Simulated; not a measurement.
# In3GaP4 (ordered alloy, x = 0.25, cubic ordering, run in its primitive cell, cell built by hand): band edges, effective masses and transport

Aim: where do the bands of In3GaP4 (ordered alloy, x = 0.25, cubic ordering, run in its primitive cell, cell built by hand) have their extrema, how heavy are electrons and holes, and what Seebeck coefficient follows?

Calculated with an electronic-structure code; DFT r2SCAN, scalar-relativistic, plane waves, PAW; PAW set soft_1.

The structure was built from a prototype and need not be the compound's stable phase.

## (1) The starting structure

Symmetry: P-43m, No. 215, cubic system. The conventional cell has a = 5.765 Å, b = 5.765 Å, c = 5.765 Å, α = 90.00°, β = 90.00°, γ = 90.00°. Ga has 4 P at 2.50 Å nearest. In has 4 P at 2.50 Å nearest. Nearest to P lie 1 Ga at 2.50 Å and 3 In at 2.50 Å. Farther neighbours are not listed.

## (2) A first look on a coarse mesh

A coarse mesh with broad smearing shows cheaply whether there is a gap and how far the cell is from rest. The later settings follow from it.

File input.yaml:

```yaml
crystal:
  lattice:
    - [5.7645, 0.0, 0.0]
    - [0.0, 5.7645, 0.0]
    - [0.0, 0.0, 5.7645]
  atoms:
    - { symbol: Ga, position: [0.0, 0.0, 0.0] }
    - { symbol: In, position: [0.0, 0.5, 0.5] }
    - { symbol: In, position: [0.5, 0.0, 0.5] }
    - { symbol: In, position: [0.5, 0.5, 0.0] }
    - { symbol: P, position: [0.25, 0.25, 0.25] }
    - { symbol: P, position: [0.25, 0.75, 0.75] }
    - { symbol: P, position: [0.75, 0.25, 0.75] }
    - { symbol: P, position: [0.75, 0.75, 0.25] }
kpoints:
  mp_grid: { grid: [4, 4, 4] }
hamiltonian:
  xc: r2scan
  pseudopotentials: { kind: paw, paw: { folder: soft_1 } }
scf:
  occupations: { method: gaussian, width: 0.1 }
output:
  forces: true
  stress: true
  eigenvalues: true
```

Launch:

```
> dft run input.yaml --threads 4 --pin off --max-ram 9216MiB --backend cpu --events-out ev --progress --plain --runs-dir out
```

Numbers of over 12 decimals in the logs are rounded to 6 here.

Output:

```text
Engine: dft, x86_64-unknown-linux-gnu
Pseudopotentials: kind: paw
Pseudopotential: Ga, paw, valence charge 13, recommended cutoff 500 eV (meta_gga), soft_1/Ga.paw
Pseudopotential: In, paw, valence charge 13, recommended cutoff 500 eV (meta_gga), soft_1/In.paw
Pseudopotential: P, paw, valence charge 5, recommended cutoff 500 eV (meta_gga), soft_1/P.paw
Functional definition: r2SCAN
  parameter k0 = 0.174
  parameter k1 = 0.065
  parameter a1 = 4.9479
  exchange = r2scan_x(k0 = k0, k1 = k1, a1 = a1)
  correlation = r2scan_c
Crystal: 8 atoms, lattice volume = 191.551 Å³
Basis set: ecut = 500 eV, 4945 PW (Γ), exchange–correlation on 180×180×180 points (64 copies of the dense FFT grid, shifted against one another)
Bands: 44, of which v1, the nominal top of the filled ones, is band 36 counted from 1 (35 counted from 0)
Symmetry: 24 space group operations
Space group: P-43m (ITA 215), of the structure as read, at distance tolerance 5.8e-5 Å
k-points: 10 of 64 (time reversal used)
Non-local potential: Ga, projectors of the file, l = 0: 2, l = 1: 2, l = 2: 3, l = 3: 1
Non-local potential: In, projectors of the file, l = 0: 2, l = 1: 2, l = 2: 2, l = 3: 1
Non-local potential: P, projectors of the file, l = 0: 2, l = 1: 2, l = 2: 1
PAW form: soft (Blöchl's): semilocal exchange-correlation on the pseudo side does not see the compensation charge
PAW frozen core: Ga, regenerated for the run's functional (the file was generated under x = pbe(κ = 0.804, μ = 0.219515), c = pbe(β = 0.066725))
PAW frozen core: In, regenerated for the run's functional (the file was generated under x = pbe(κ = 0.804, μ = 0.219515), c = pbe(β = 0.066725))
PAW frozen core: P, regenerated for the run's functional (the file was generated under x = pbe(κ = 0.804, μ = 0.219515), c = pbe(β = 0.066725))
PAW one-centre angular grid: Ga, 590 points (default); XC on 160 Gauss nodes
PAW one-centre angular grid: In, 590 points (default); XC on 160 Gauss nodes
PAW one-centre angular grid: P, 302 points (default); XC on 160 Gauss nodes
Initial density: superposition of atomic densities (chi_scale 0.1, normalization cell, long waves kept (reshape's long-wave potential 0.01 eV rms))
Initial wavefunctions: pseudopotential atomic-orbital guess
Functional: x = r2scan, c = r2scan; τ floored in thin density (d = 2e-4 eV/Å³)
SCF iter   1: F=—  HF=-23665.684174 eV  |F-HF|=—  |Δ(HF+E_count)|=         —  Δρ=3.91e-2  dr2=3.12e0  dr2_τ=9.60e-2  ethr=3.10e-3  ⟨swp⟩=8.0  Hψ=2091  notcnv=0
preconditioner: auto → Resta (q_TF=auto, 2.318 Å⁻¹)  ε∞=3.6  [insulator: Δε(μ)=1.332 eV  Ē_g=14.000 eV  σ=0.100 eV  W_gap=1.00  n_scr=32 (ndim 8)  ℏωp=22.8 eV  f_vac=0.000  D(μ)=0.00/eV (n_scr^D=0)  ε∞_Penn≈3.6]
SCF iter   2: F=—  HF=-23665.376623 eV  |F-HF|=—  |Δ(HF+E_count)|=   3.08e-1  Δρ=2.22e-2  dr2=8.00e-1  dr2_τ=4.77e-3  ethr=3.10e-3  ⟨swp⟩=2.0  Hψ=646  notcnv=0  defer=32
SCF iter   3: F=—  HF=-23665.433828 eV  |F-HF|=—  |Δ(HF+E_count)|=   5.72e-2  Δρ=3.93e-3  dr2=3.86e-2  dr2_τ=1.04e-3  ethr=1.11e-3  ⟨swp⟩=2.3  Hψ=573  notcnv=0  defer=22
automatic band count: iteration 3 solves 43 bands in place of 44: the levels show a gap, and the empty bands left out lie too high to hold charge; the band table lists the bands solved (type scf.n_extra_bands for more)
SCF iter   4: F=—  HF=-23665.435265 eV  |F-HF|=—  |Δ(HF+E_count)|=   1.44e-3  Δρ=1.54e-3  dr2=4.99e-3  dr2_τ=7.70e-5  ethr=5.36e-5  ⟨swp⟩=2.0  Hψ=795  notcnv=0  defer=22
SCF iter   5: F=—  HF=-23665.432146 eV  |F-HF|=—  |Δ(HF+E_count)|=   3.12e-3  Δρ=7.20e-4  dr2=9.25e-4  dr2_τ=1.34e-5  ethr=6.93e-6  ⟨swp⟩=2.0  Hψ=758  notcnv=0  defer=22
SCF iter   6: F=—  HF=-23665.432395 eV  |F-HF|=—  |Δ(HF+E_count)|=   2.50e-4  Δρ=2.27e-4  dr2=7.82e-5  dr2_τ=1.50e-6  ethr=1.28e-6  ⟨swp⟩=2.0  Hψ=768  notcnv=0  defer=22
SCF iter   7: F=—  HF=-23665.432394 eV  |F-HF|=—  |Δ(HF+E_count)|=   9.77e-7  Δρ=3.54e-5  dr2=2.57e-6  dr2_τ=6.93e-8  ethr=1.09e-7  ⟨swp⟩=2.1  Hψ=721  notcnv=0  defer=22
SCF iter   8: F=—  HF=-23665.432397 eV  |F-HF|=—  |Δ(HF+E_count)|=   2.29e-6  Δρ=8.87e-6  dr2=2.01e-7  dr2_τ=4.16e-9  ethr=3.57e-9  ⟨swp⟩=2.2  Hψ=770  notcnv=0  defer=22
SCF iter   9: F=-23665.432397 eV  HF=-23665.432397 eV  |F-HF|=2.22e-9  |Δ(HF+E_count)|=   7.18e-8  Δρ=2.00e-6  dr2=1.13e-8  dr2_τ=2.06e-10  ethr=1.39e-10  ⟨swp⟩=12.8  Hψ=1980  notcnv=0
SCF 1 converged in 9 iterations: F = -23665.432397 eV  dr2 = 1.13e-8
  greatest PAW one-centre occupation: 0.993 electrons in one spin orbital (limit 2), on the Ga atom at site 0 (counted from 0), in its partial waves of l = 2
SCF converged after 9 iterations
Free energy (F): -23665.432397 eV
Harris-Foulkes:  -23665.432397 eV  (|F-HF|=2.22e-9)
Internal energy: -23665.432397 eV  (E = F + TS)
E sigma→0 (E₀):  -23665.432397 eV
Fermi energy:    7.477324 eV
--- Per-component energies (eV) ---
  E_band       = -251.367570
  E_kinetic    = 1043.667410
  E_local      = -5693.642251  (includes V_loc(G=0)·N_el)
  E_nonlocal   = 1018.417937
  E_hartree    = 2634.472692
  E_xc         = -724.177803
  E_vxc        = -602.083052  (∫ρ·V_xc dr)
  E_paw        = -16981.476683  (= ΣΔE_a)
  E_vpaw       = -1320.709215  (= ΣTr[D̂ρ^β])
  E_aug_tail   = -0.000218  (compensation charges beyond the density's cutoff)
  E_vtau       = 34.035679  (kinetic-family band-sum trace: ∫τ·v_τ [+ j·A + Jᵃ·Aᵃ] dr)
  E_ewald      = -4964.573695
  E_core_change = 1.880214  (= ΣΔE_core)
  E_smearing   = -0.000000  (= −TS)
  E_closure    = -0.000000  (closes the sum)
  Σ components = -23665.432397   (vs F -23665.432397, Δ=0.00e0)
--- Forces (eV/Å), atoms counted from 1 ---
  atom   1  Ga    -0.00000000     0.00000000     0.00000000
  atom   2  In    -0.00000000     0.00000000    -0.00000000
  atom   3  In    -0.00000000     0.00000000     0.00000000
  atom   4  In    -0.00000000     0.00000000     0.00000000
  atom   5  P     -0.72934448    -0.72934448    -0.72934448
  atom   6  P     -0.72934448     0.72934448     0.72934448
  atom   7  P      0.72934448    -0.72934448     0.72934448
  atom   8  P      0.72934448     0.72934448    -0.72934448
  max |Σ_I F_I| component: 3.33e-16 eV/Å
--- Stress (GPa, compression-positive) ---
        1.883512       0.000000       0.000000
        0.000000       1.883512      -0.000000
       -0.000000      -0.000000       1.883512
  P = ⅓ Tr σ = 1.8835 GPa (18.835 kbar)
--- Band table (eV; the first three rows and the last of 10) ---
  k-point 0: bands = [... 32 lower, 4.3934, 6.8703, 6.8703, 6.8703, 8.1100, 8.8530, 8.8530, 8.8530, ... 3 higher]
  k-point 1: bands = [... 32 lower, 4.6191, 5.3739, 6.3063, 6.3063, 8.9048, 9.4362, 9.8371, 9.8371, ... 3 higher]
  k-point 2: bands = [... 32 lower, 5.2932, 5.2932, 5.3838, 5.3838, 9.4178, 9.5581, 10.4297, 10.5847, ... 3 higher]
  k-point 9: bands = [... 32 lower, 5.8276, 5.9018, 5.9018, 5.9018, 8.0755, 8.9591, 8.9591, 8.9591, ... 3 higher]
```

The job ended after 10 s (4 threads of Intel Xeon at 2.50GHz (Skylake/Cascade Lake), shared host; peak memory 0.84 GiB).

Numbers from this step:

- free energy: -23665.4324 eV
- pressure: 1.884 GPa
- energy per atom: -2958.1790 eV
- volume per atom: 23.94 Å³/atom
- VBM k: 0, 0, 0
- CBM k: -0.5, -0.5, -0.5
- gap on the ground-state mesh: 1.205 eV
- direct gap on the ground-state mesh: 1.240 eV

Force by atom:

```
atom  x (eV/Å)  y (eV/Å)  z (eV/Å)  size
 Ga1      0.00      0.00      0.00  0.00
 In2      0.00      0.00      0.00  0.00
 In3      0.00      0.00      0.00  0.00
 In4      0.00      0.00      0.00  0.00
  P5     -0.73     -0.73     -0.73  1.26
  P6     -0.73      0.73      0.73  1.26
  P7      0.73     -0.73      0.73  1.26
  P8      0.73      0.73     -0.73  1.26
```

The cell starts compressed (1.9 GPa), and the mesh shows a gap of 1.21 eV.

## (3) Rough relaxation

The start is far from rest, so a rough relaxation on the coarse mesh comes first.

input.yaml: that of step 2 with these lines changed.

```diff
@@ -25 +25,6 @@
   eigenvalues: true
+relax:
+  adjacent_minimum: "off"
+  f_tol: 0.05
+  max_steps: 80
+  cell: { stress_tol: 0.5 }
```

Output:

```text
[...]
Crystal: 8 atoms, lattice volume = 191.551 Å³
Basis set: ecut = 500 eV, 4945 PW (Γ), exchange–correlation on 180×180×180 points (64 copies of the dense FFT grid, shifted against one another)
Bands: 44, of which v1, the nominal top of the filled ones, is band 36 counted from 1 (35 counted from 0)
Symmetry: 24 space group operations
[...]
k-points: 10 of 64 (time reversal used)
[...]
SCF iter   1: F=—  HF=-23665.684174 eV  |F-HF|=—  |Δ(HF+E_count)|=         —  Δρ=3.91e-2  dr2=3.12e0  dr2_τ=9.60e-2  ethr=3.10e-3  ⟨swp⟩=8.0  Hψ=2091  notcnv=0
[...]
SCF iter   9: F=-23665.432397 eV  HF=-23665.432397 eV  |F-HF|=2.06e-9  |Δ(HF+E_count)|=   7.37e-8  Δρ=1.96e-6  dr2=1.10e-8  dr2_τ=1.99e-10  ethr=1.39e-10  ⟨swp⟩=13.5  Hψ=2056  notcnv=0
SCF 1 converged in 9 iterations: F = -23665.432397 eV  dr2 = 1.10e-8
[...]
relax step   1: F+E_penalty+E_count = -23665.43239684 eV  Δ(F+E_penalty+E_count) = +0.000e0 eV  max|allowed force component| = 7.293e-1 eV/Å  Δτ_max = 0.0000 Å  P = +1.884 GPa  Ω = 191.551 Å³  (9 SCF iters, dr2 threshold 1.00e-7 eV, accepted)
Crystal: 8 atoms, lattice volume = 197.164 Å³
[...]
iter 1 solved again at ethr=1.50e-4 eV; its pass at ethr=3.10e-3 eV (dr2=1.08e-1 eV) is discarded
[...]
SCF iter   7: F=-23665.718744 eV  HF=-23665.718744 eV  |F-HF|=1.00e-8  |Δ(HF+E_count)|=   2.55e-6  Δρ=9.59e-6  dr2=1.97e-7  dr2_τ=3.62e-9  ethr=1.11e-9  ⟨swp⟩=8.7  Hψ=2190  notcnv=0
SCF 2 converged in 7 iterations: F = -23665.718744 eV  dr2 = 1.97e-7
relax step   2: F+E_penalty+E_count = -23665.71874362 eV  Δ(F+E_penalty+E_count) = -2.863e-1 eV  max|allowed force component| = 1.456e-1 eV/Å  Δτ_max = 0.1310 Å  P = -1.032 GPa  Ω = 197.164 Å³  energy of the carried Pulay correction = -5.309e-4 eV  (7 SCF iters, dr2 threshold 8.00e-7 eV, accepted)
Crystal: 8 atoms, lattice volume = 194.779 Å³
[...]
SCF iter   6: F=-23665.737892 eV  HF=-23665.737892 eV  |F-HF|=1.89e-7  |Δ(HF+E_count)|=   3.78e-7  Δρ=1.11e-5  dr2=2.18e-7  dr2_τ=2.12e-9  ethr=1.11e-9  ⟨swp⟩=8.2  Hψ=2138  notcnv=0
SCF 3 converged in 6 iterations: F = -23665.737892 eV  dr2 = 2.18e-7
relax step   3: F+E_penalty+E_count = -23665.73789198 eV  Δ(F+E_penalty+E_count) = -1.915e-2 eV  max|allowed force component| = 7.858e-3 eV/Å  Δτ_max = 0.0209 Å  P = -0.142 GPa  Ω = 194.779 Å³  energy of the carried Pulay correction = -3.072e-4 eV  (6 SCF iters, dr2 threshold 8.00e-7 eV, accepted)
[...]
SCF iter   4: F=-23665.738253 eV  HF=-23665.738253 eV  |F-HF|=7.95e-9  |Δ(HF+E_count)|=   2.64e-6  Δρ=1.51e-6  dr2=3.36e-9  dr2_τ=2.02e-10  ethr=1.11e-11  ⟨swp⟩=8.8  Hψ=2281  notcnv=0
SCF 4 converged in 4 iterations: F = -23665.738253 eV  dr2 = 3.36e-9
relax step   4: F+E_penalty+E_count = -23665.73825274 eV  Δ(F+E_penalty+E_count) = -3.608e-4 eV  max|allowed force component| = 7.914e-3 eV/Å  Δτ_max = 0.0000 Å  P = -0.141 GPa  Ω = 194.779 Å³  stress off target by 1.41e-1 GPa  SCF on the basis re-selected at this cell (its energy is not comparable with the rows above)  (4 SCF iters)
basis re-selected at this cell: Δ(F+E_penalty+E_count) = -3.608e-4 eV, ΔP = +0.002 GPa vs the last step (what re-selecting the basis moved, of the pressure what is left beyond the Pulay correction that the steps carried, after the strain that the cell walked since its last selection, with what the two solves' SCF thresholds leave and, on support functions, any second-order correction that the steps lacked; it is no m [...]
SCF converged after 4 iterations
Free energy (F): -23665.738253 eV
[...]
Internal energy: -23665.738253 eV  (E = F + TS)
E sigma→0 (E₀):  -23665.738253 eV
Fermi energy:    7.246829 eV
[...]
--- Forces (eV/Å), atoms counted from 1 ---
  atom   1  Ga    -0.00000000     0.00000000     0.00000000
  atom   2  In     0.00000000    -0.00000000    -0.00000000
  atom   3  In     0.00000000    -0.00000000     0.00000000
  atom   4  In     0.00000000    -0.00000000     0.00000000
  atom   5  P     -0.00791411    -0.00791411    -0.00791411
  atom   6  P     -0.00791411     0.00791411     0.00791411
  atom   7  P      0.00791411    -0.00791411     0.00791411
  atom   8  P      0.00791411     0.00791411    -0.00791411
  max |Σ_I F_I| component: 3.12e-17 eV/Å
--- Stress (GPa, compression-positive) ---
       -0.140808      -0.000000      -0.000000
       -0.000000      -0.140808       0.000000
       -0.000000       0.000000      -0.140808
  P = ⅓ Tr σ = -0.1408 GPa (-1.408 kbar)
--- Band table (eV; the first three rows and the last of 10) ---
  k-point 0: bands = [... 32 lower, 4.3260, 6.6403, 6.6403, 6.6403, 7.8444, 8.6820, 8.6820, 8.6820, ... 4 higher]
  k-point 1: bands = [... 32 lower, 4.4852, 5.1654, 6.1348, 6.1348, 8.7779, 9.1757, 9.5195, 9.6136, ... 4 higher]
  k-point 2: bands = [... 32 lower, 5.0210, 5.0210, 5.3614, 5.3614, 9.2953, 9.3158, 10.1227, 10.3444, ... 4 higher]
  k-point 9: bands = [... 32 lower, 5.7439, 5.7439, 5.8666, 5.8666, 8.0404, 8.5890, 8.5890, 8.5890, ... 4 higher]
--- Relaxed structure (3 steps of the walk, 3 accepted, 1 SCFs on fresh bases) ---
  F+E_penalty+E_count = -23665.73825274 eV   max|allowed force component| = 7.914e-3 eV/Å   (the final SCF, on the basis selected at the relaxed cell)
  cell:  # Å, volume = 194.7792 Å³
    - [5.796700, 0, 0]
    - [0, 5.796700, 0]
    - [0, 0, 5.796700]
  atoms:
    - { symbol: Ga, position: [7.147138963387843e-19, 2.256991251596156e-19, 6.018643337589753e-19] }
    - { symbol: In, position: [7.147138963387825e-19, 0.500000, 0.500000] }
    - { symbol: In, position: [0.500000, 2.256991251596162e-19, 0.500000] }
    - { symbol: In, position: [0.500000, 0.500000, 6.018643337589754e-19] }
    - { symbol: P, position: [0.238975, 0.238975, 0.238975] }
    - { symbol: P, position: [0.238975, 0.761025, 0.761025] }
    - { symbol: P, position: [0.761025, 0.238975, 0.761025] }
    - { symbol: P, position: [0.761025, 0.761025, 0.238975] }
```

Wall time 40 s (4 threads); peak memory 0.89 GiB; 2.3 min of CPU time.

The steps of the relaxation:

```
step  energy less that of the first step (eV)  largest force component (eV/Å)  pressure (GPa)  volume (Å³)
   1                                   0.0000                          0.7293            1.88       191.55
   2                                  -0.2863                          0.1456           -1.03       197.16
   3                                  -0.3055                          0.0079           -0.14       194.78
  4*                                  -0.3059                          0.0079           -0.14       194.78
```

Relaxation steps marked * repeat the geometry before them on a plane-wave basis chosen anew for their cell, so energy and pressure can jump there.

Forces are held to the 24 operations that the run works with; a distortion that breaks them can't arise in this run.

```
conventional cell, symmetrised  before  after  change
                         a (Å)   5.765  5.797  +0.6 %
                         b (Å)   5.765  5.797  +0.6 %
                         c (Å)   5.765  5.797  +0.6 %
              volume (Å³/atom)   23.94  24.35  +1.7 %
```

The atoms that moved most (Å, as changes of fractional coordinates times the final cell):

```
atom      dx      dy      dz  length
  P8   0.064   0.064  -0.064   0.111
  P5  -0.064  -0.064  -0.064   0.111
  P6  -0.064   0.064   0.064   0.111
  P7   0.064  -0.064   0.064   0.111
```

Numbers from this step:

```yaml
free_energy: -23665.7383 eV
pressure: -0.1408 GPa
energy_per_atom: -2958.2173 eV
volume_per_atom: 24.35 Å³/atom
cbm_k: 0, 0, 0
gap_on_the_ground_state_mesh: 1.204 eV
direct_gap_on_the_ground_state_mesh: 1.204 eV
```

The relaxation ends with a largest force component of 0.0079 eV/Å and a pressure of -0.14 GPa.

## (4) Relaxing the structure

Band edges move by tens of meV for each per cent of volume, so cell and ions are relaxed before anything is read from the bands.

File input.yaml:

```yaml
crystal:
  lattice:
    - [5.7967000356, 0.0, 0.0]
    - [0.0, 5.7967000356, 0.0]
    - [0.0, 0.0, 5.7967000356]
  atoms:
    - { symbol: Ga, position: [0.0, 0.0, 0.0] }
    - { symbol: In, position: [0.0, 0.5, 0.5] }
    - { symbol: In, position: [0.5, 0.0, 0.5] }
    - { symbol: In, position: [0.5, 0.5, 0.0] }
    - { symbol: P, position: [0.2389751044, 0.2389751044, 0.2389751044] }
    - { symbol: P, position: [0.2389751044, 0.7610248956, 0.7610248956] }
    - { symbol: P, position: [0.7610248956, 0.2389751044, 0.7610248956] }
    - { symbol: P, position: [0.7610248956, 0.7610248956, 0.2389751044] }
kpoints:
  mp_grid: { grid: [4, 4, 4] }
hamiltonian:
  xc: r2scan
  pseudopotentials: { kind: paw, paw: { folder: soft_1 } }
scf:
  occupations: { method: gaussian, width: 0.02 }
output:
  forces: true
  stress: true
  eigenvalues: true
relax:
  adjacent_minimum: "off"
  f_tol: 0.005
  max_steps: 80
  cell: { stress_tol: 0.05 }
```

Output:

```text
[...]
Crystal: 8 atoms, lattice volume = 194.779 Å³
Basis set: ecut = 500 eV, 4945 PW (Γ), exchange–correlation on 180×180×180 points (64 copies of the dense FFT grid, shifted against one another)
Bands: 44, of which v1, the nominal top of the filled ones, is band 36 counted from 1 (35 counted from 0)
Symmetry: 24 space group operations
[...]
- [5.792478, 0, 0]
    - [0, 5.792478, 0]
    - [0, 0, 5.792478]
  atoms:
    - { symbol: Ga, position: [0, 0, 0] }
    - { symbol: In, position: [0, 0.5, 0.5] }
    - { symbol: In, position: [0.5, 0, 0.5] }
    - { symbol: In, position: [0.5, 0.5, 0] }
    - { symbol: P, position: [0.238915, 0.238915, 0.238915] }
    - { symbol: P, position: [0.238915, 0.761085, 0.761085] }
    - { symbol: P, position: [0.761085, 0.238915, 0.761085] }
    - { symbol: P, position: [0.761085, 0.761085, 0.238915] }
[key lines of the parts left out:]
SCF converged after 5 iterations
Free energy (F): -23665.738440 eV
Fermi energy:    7.276458 eV
P = ⅓ Tr σ = 0.0155 GPa (0.155 kbar)
```

Elapsed: 30 s, on 4 threads; peak memory 0.89 GiB.

Little changed from the start: no atom moved by 0.005 Å and no cell edge by 0.1 %.

This step gave:

```yaml
free_energy: -23665.7384 eV
pressure: 0.01551 GPa
volume_per_atom: 24.29 Å³/atom
gap_on_the_ground_state_mesh: 1.218 eV
direct_gap_on_the_ground_state_mesh: 1.218 eV
```

Between step 3 and this run (smearing width 0.02 eV and other force threshold) the value for the gap on the ground-state mesh moves from 1.20 eV to 1.22 eV.

(Continued in part 2 of 3.)

[Launcher and loader lines and one remark on files are left out of these logs.]

[Logs are printed without paths, hosts, clocks, repeated set-up lines and the standing remarks that a program may print on its own settings, such as how far it seeks lower states.]

[Hosts, paths, dates, database ids (printed as entryN), source tags and the programs' standing remarks are cut or masked in the printed files.]
